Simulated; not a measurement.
# Stack of 1T-IrSe2 under 1T-MnSTe, shifted by two thirds of the diagonal in a perpendicular field, part 3 of 3

What dipole does a perpendicular field induce in the stack of 1T-IrSe2 under 1T-MnSTe, shifted by two thirds of the diagonal? A positive field points along +c.

Plane-wave DFT, PBE-D3(BJ), built-in PAW.

So far. Step 6 (Atoms held, field 0.2 V/Å): The dipole is 0.133 e·Å, 0.136 e·Å from its value without field. Step 7 (Single point, field -0.2 V/Å): The dipole is -0.139 e·Å, -0.136 e·Å from its value without field.

## (8) Atoms held, field 0.35 V/Å

The input, input.yaml:

```yaml
crystal:
  lattice:
    - [3.6769207657, 0.0, 0.0]
    - [-1.8384603829, 3.1843067908, 0.0]
    - [0.0, 0.0, 26.3775619977]
  atoms:
    - { symbol: Se, position: [0.6666666667, 0.3333333333, 0.3411990843], spin: 0.02 }
    - { symbol: Ir, position: [0.0, 0.0, 0.3933942713], spin: 0.06 }
    - { symbol: Se, position: [0.3333333333, 0.6666666667, 0.438924497], spin: 0.01 }
    - { symbol: Te, position: [0.3333333333, 0.6666666667, 0.5549606858], spin: -0.12 }
    - { symbol: Mn, position: [0.6666666667, 0.3333333333, 0.6195178697], spin: 3.06 }
    - { symbol: S, position: [0.0, 0.0, 0.6588009157], spin: -0.01 }
magnetization:
  spin_polarized: true
kpoints:
  mp_grid: { grid: [18, 18, 1] }
  band_path:
    path: [[0, 0, 0], [0.5, 0, 0], [0.33333333, 0.33333333, 0], [0, 0, 0]]
    npoints: 16
hamiltonian:
  xc: pbe
  dispersion: d3bj
scf:
  occupations: { method: fermi_dirac, width: 0.05 }
  convergence: { dr2_threshold: 1.0e-10 }
efield:
  axis: 3
  dipole_correction: true
  ramp_position: 0.9304
  ramp_width: 0.1335
  amplitude: 0.35
output:
  dos: { projected: true, e_range: [-6, 5] }
  bader: true
  write_potential: true
  write_density: true
  volumetric_format: npy
  elf: true
```

The run is started by

```sh
$ dft run input.yaml --threads 4 --pin off --max-ram 6144MiB --backend cpu --events-out ev --progress --plain --runs-dir out
```

Numbers of over 12 decimals in the logs are rounded to 6 here.

What it wrote:

```text
[...]
Crystal: 6 atoms, lattice volume = 308.840 Å³
Basis set: ecut = 420 eV, 6053 PW (Γ)
Bands: 54, of which v1, the nominal top of the filled ones, is band 43 counted from 1 (42 counted from 0)
Symmetry: 6 space group operations
k-points: 37 of 324 (time reversal used)
[...]
Starting moments: Σ|m| = 3.28 μB on 6 of 6 sites
[...]
--- Bader charges: 6 sites ---
  site symbol  charge [e]  shift [e]    m [muB]
     0     Se     -0.1505     0.0020     0.0314
     1     Ir      0.1854     0.0058     0.0715
     2     Se     -0.1093     0.0038     0.0272
     3     Te     -0.1865     0.0008    -0.1789
     4     Mn      0.9745     0.0014     3.2825
     5      S     -0.7136     0.0005     0.0596
  estimated error of the sums over rays = 4.8e-4 e
[key lines of the parts left out:]
SCF converged after 13 iterations
Magnetization: 3.2933 μB (44.6466 up, 41.3534 down)
Free energy (F): -34658.104690 eV
Fermi energy:    1.248884 eV
Dipole field:    D = 0.137467 V/Å  (p = 0.234623 e·Å, saw-weighted, corrected)
```

Elapsed: 94 s, on 4 threads of Arm Neoverse V1, shared host; peak memory 1.7 GiB.

The dipole is 0.235 e·Å, 0.238 e·Å from its value without field.

## (9) Response, atoms held

This step: plane-wave DFT, PBE-D3(BJ), built-in PAW; response to a field along the normal, atoms held.

The dipoles give the slope, and the difference of two potentials shows where the field is screened.

Numbers from this step:

```
equivalent conductor thickness p/(ε₀AE) : 10.50 Å
distance between the outer atoms        : 8.378 Å
```

Dipole of the cell against applied field:

| applied field (V/Å) | dipole of the cell (e·Å) |
| --- | --- |
| -0.200 | -0.139 |
| -0.100 | -0.0712 |
| 0.000 | -0.00329 |
| 0.100 | 0.0646 |
| 0.200 | 0.133 |
| 0.350 | 0.235 |

Total moment against applied field:

| applied field (V/Å) | total moment (μB) |
| --- | --- |
| -0.200 | 3.33 |
| -0.100 | 3.33 |
| 0.000 | 3.32 |
| 0.100 | 3.31 |
| 0.200 | 3.30 |
| 0.350 | 3.29 |

Local field over the applied field, running mean. From the potentials at -0.1 and 0.1 V/Å; running mean over 2.5 Å. Table of local field over applied field by z:

z (Å), local field over applied field and a bar from the least value:
```
      4.5      0.998 ##############################
      5.0      0.994 ##############################
      5.5      0.984 ##############################
      6.0      0.958 #############################
      6.5      0.898 ###########################
      7.0      0.785 ########################
      7.5      0.627 ###################
      8.0      0.454 ##############
      8.5      0.283 #########
      9.0      0.146 #####
      9.5      0.063 ##
     10.0      0.024 #
     10.5      0.007 
     11.0      0.003 
     11.5     -0.001 
     12.0     -0.005 
     12.5     -0.006 
     13.0     -0.004 
     13.5     -0.002 
     14.0      0.002 
     14.5      0.008 
     15.0      0.011 
     15.5      0.011 
     16.0      0.017 #
     16.5      0.037 #
     17.0      0.091 ###
     17.5      0.207 ######
     18.0      0.370 ###########
     18.5      0.549 #################
     19.0      0.722 ######################
     19.5      0.862 ##########################
     20.0      0.944 ############################
     20.5      0.980 #############################
     21.0      0.993 ##############################
     21.5      0.998 ##############################
     22.0      0.999 ##############################
```

Electrons, planar mean, per unit field. Table of induced electron density by z:

| z (Å) | induced electron density (e/Å³ per V/Å) |
| --- | --- |
| 4.5 | 9.1e-6 |
| 5.0 | 2.7e-5 |
| 5.5 | 7.6e-5 |
| 6.0 | 2.0e-4 |
| 6.5 | 5.3e-4 |
| 7.0 | 0.00125 |
| 7.5 | 0.00255 |
| 8.0 | 0.00335 |
| 8.5 | 0.00165 |
| 9.0 | 8.9e-4 |
| 9.5 | 5.6e-4 |
| 10.0 | -4.4e-4 |
| 10.5 | 2.6e-4 |
| 11.0 | 1.5e-4 |
| 11.5 | 9.3e-6 |
| 12.0 | -3.9e-5 |
| 12.5 | 6.8e-5 |
| 13.0 | -1.3e-5 |
| 13.5 | -8.2e-5 |
| 14.0 | -4.7e-5 |
| 14.5 | -7.4e-5 |
| 15.0 | -8.3e-5 |
| 15.5 | 1.4e-5 |
| 16.0 | 1.6e-4 |
| 16.5 | -1.3e-4 |
| 17.0 | -7.0e-4 |
| 17.5 | -9.8e-4 |
| 18.0 | -0.00301 |
| 18.5 | -0.00335 |
| 19.0 | -0.00180 |
| 19.5 | -7.3e-4 |
| 20.0 | -2.7e-4 |
| 20.5 | -8.9e-5 |
| 21.0 | -2.9e-5 |
| 21.5 | -9.0e-6 |
| 22.0 | -2.7e-6 |

By hand: between -0.1 and 0.1 V/Å the dipole changes by 0.1358 e·Å, a slope of 0.6791 e·Å²/V. A perfect conductor of thickness t has p = ε₀AEt, so t = 180.95 × 0.6791 / 11.708 = 10.50 Å (e/ε₀ = 180.95 V·Å, A in Å²).

The induced dipole is that of a conductor 10.50 Å thick.

## (10) Varying the input

This step: plane-wave DFT, PBE-D3(BJ), built-in PAW.

An input spoilt on purpose, to show how the run answers: it repeats the earlier run at 0.1 V/Å with efield.amplitude from 0.1 to 0 and efield.dipole_correction from true to false, and scf.max_iter set to 80.

input.yaml, as its differences from that of step 8:

```diff
@@ -25,11 +25,10 @@
   convergence: { dr2_threshold: 1.0e-10 }
+  max_iter: 80
 efield:
   axis: 3
-  dipole_correction: true
-  ramp_position: 0.9304
-  ramp_width: 0.1335
-  amplitude: 0.35
+  dipole_correction: false
+  ramp_position: 0.9526
+  ramp_width: 0.0891
+  amplitude: 0
 output:
-  dos: { projected: true, e_range: [-6, 5] }
-  bader: true
   write_potential: true
@@ -37,2 +36 @@
   volumetric_format: npy
-  elf: true
```

What it wrote:

```text
Error: invalid value for `efield.amplitude`: is zero with dipole_correction: false — the section would apply nothing; set a non-zero amplitude, enable dipole_correction, or remove the block
```

Elapsed: 0.03 s, on 4 threads; peak memory 0.031 GiB.

The input was rejected at the start.

The program's message: “Error: invalid value for `efield.amplitude`: is zero with dipole_correction: false — the section would apply nothing; set a non-zero amplitude, enable dipole_correction, or remove the block”

The fault put into the input: a field block that applies nothing.

## (11) Results

```
gap without field                          : none
work function, upper face                  : 5.59 eV
step between the vacuum levels             : 0.0509 eV
equivalent conductor thickness, atoms held : 10.5 Å
```

**Reading.** The induced dipole equals that of a perfect conductor 10.50 Å thick, while the outer atoms lie 8.38 Å apart. The two faces differ: the vacuum level above lies 0.05 eV higher than the one below. There is no gap over 0.03 eV, with or without the field. For an open d or f shell that can be the fault of a semilocal functional without a Hubbard term. The magnetic order is the one reached from the typed start; other orders were not compared. Spin-orbit coupling is left out, which matters for the bands of elements this heavy.

[Logs are printed without paths, hosts, clocks, repeated set-up lines and the standing remarks that a program may print on its own settings, such as how far it seeks lower states.]

[Hosts, paths, dates, database ids (printed as entryN), source tags and the programs' standing remarks are cut or masked in the printed files.]

[Maps of the electrostatic potential energy from the program leave out the sawtooth potential of an applied field or a dipole correction, so their vacuum need not be flat; planar profiles and work functions include it.]
